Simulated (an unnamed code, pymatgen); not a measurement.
# What cell gives these lines?

Radiation: neutrons of λ = 1.1545 Å. One phase. It contains Co, Mn, Ti and Mg.

Simulated with pymatgen: kinematic powder neutron diffraction, constant wavelength, bound coherent scattering lengths of natural elements, Lorentz factor 1/(sin² θ cos θ), nuclear scattering alone; no thermal factor. Listed are lines of intensity 1 or more between 1° and 45°.

| 2θ (°) | I |
| --- | --- |
| 13.289 | 11.4 |
| 15.409 | 22.2 |
| 15.440 | 22.1 |
| 20.401 | 17.1 |
| 21.723 | 50.3 |
| 21.880 | 100.0 |
| 25.704 | 4.1 |
| 26.743 | 14.9 |
| 26.761 | 15.5 |
| 30.106 | 6.5 |
| 31.024 | 4.2 |
| 31.105 | 1.1 |
| 31.169 | 1.1 |
| 33.779 | 4.2 |
| 33.959 | 3.7 |
| 34.902 | 9.2 |
| 34.945 | 9.2 |
| 37.322 | 2.1 |
| 38.261 | 34.6 |
| 38.314 | 34.4 |
| 40.623 | 3.6 |
| 40.776 | 3.4 |
| 41.487 | 13.8 |
| 41.524 | 13.2 |
| 43.692 | 1.1 |
| 43.884 | 5.0 |
| 44.613 | 1.1 |

Q: What are the crystal system, the lattice parameters and the possible space groups?

A cell with orthorhombic axes accounts for every line: 1/d² = h²/a² + k²/b² + l²/c². Least squares over the listed lines gives 1/a² = 0.026641, 1/b² = 0.013538 and 1/c² = 0.053937 Å⁻².

```
2θ (°)  1/d² obs  hkl  1/d² calc
13.289   0.04018  110    0.04018
15.409   0.05394  001    0.05394
15.440   0.05415  020    0.05415
20.401   0.09412  111    0.09412
21.723   0.10656  200    0.10656
21.880   0.10809  021    0.10809
25.704   0.14848  130    0.14848
26.743   0.16050  201    0.16050
26.761   0.16072  220    0.16072
30.106   0.20242  131    0.20242
31.024   0.21465  221    0.21465
31.105   0.21574  002    0.21575
31.169   0.21661  040    0.21661
33.779   0.25331  310    0.25331
```

(The table shows the first 14 lines; the rest index alike.) Cell: a = 6.1267 Å, b = 8.5946 Å, c = 4.3058 Å; volume 226.7 Å³. The axes may be named in another order, which changes the symbols below.

All indices obey h+k=2n, so the lattice is C-centred (C). The space group sets no further condition on zones or rows. Absences alone leave C222, Cmm2, C2mm, Cm2m and Cmmm; intensities must choose among them.

The lines alone don't give the cell's content. In the model, 2 formula units of Mg2TiMn4Co fill the cell, 14.2 Å³ a site, density 5.50 g/cm³.

The structure behind the pattern is Mg2TiMn4Co in Cmmm (no. 65):

| site | atom | x | y | z |
| --- | --- | --- | --- | --- |
| 2d | Co | 0 | 0 | 1/2 |
| 4g | Mn | 0.7637 | 0 | 0 |
| 4f | Mn | 3/4 | 3/4 | 1/2 |
| 2c | Ti | 0 | 1/2 | 1/2 |
| 4i | Mg | 0 | 0.2526 | 0 |

A made-up structure: cell and coordinates come from a PBE relaxation of a made-up starting structure.

Measured cost of the runs behind these results (Mg2TiMn4Co), all on 4 threads of Arm Neoverse V2, shared host:

| program | run | level | atoms | k-mesh | cutoff | wall time |
| --- | --- | --- | --- | --- | --- | --- |
| pymatgen | neutron powder pattern | – | – | – | – | 1.1 s |
| unnamed code | cell relaxation | PBE, spin-polarised | 8 | 6×6×6 | 420 eV | 8.9 min |

[Logs are printed without paths, hosts, clocks, repeated set-up lines and the standing remarks that a program may print on its own settings, such as how far it seeks lower states.]

[A formula made up here can match a known compound.]
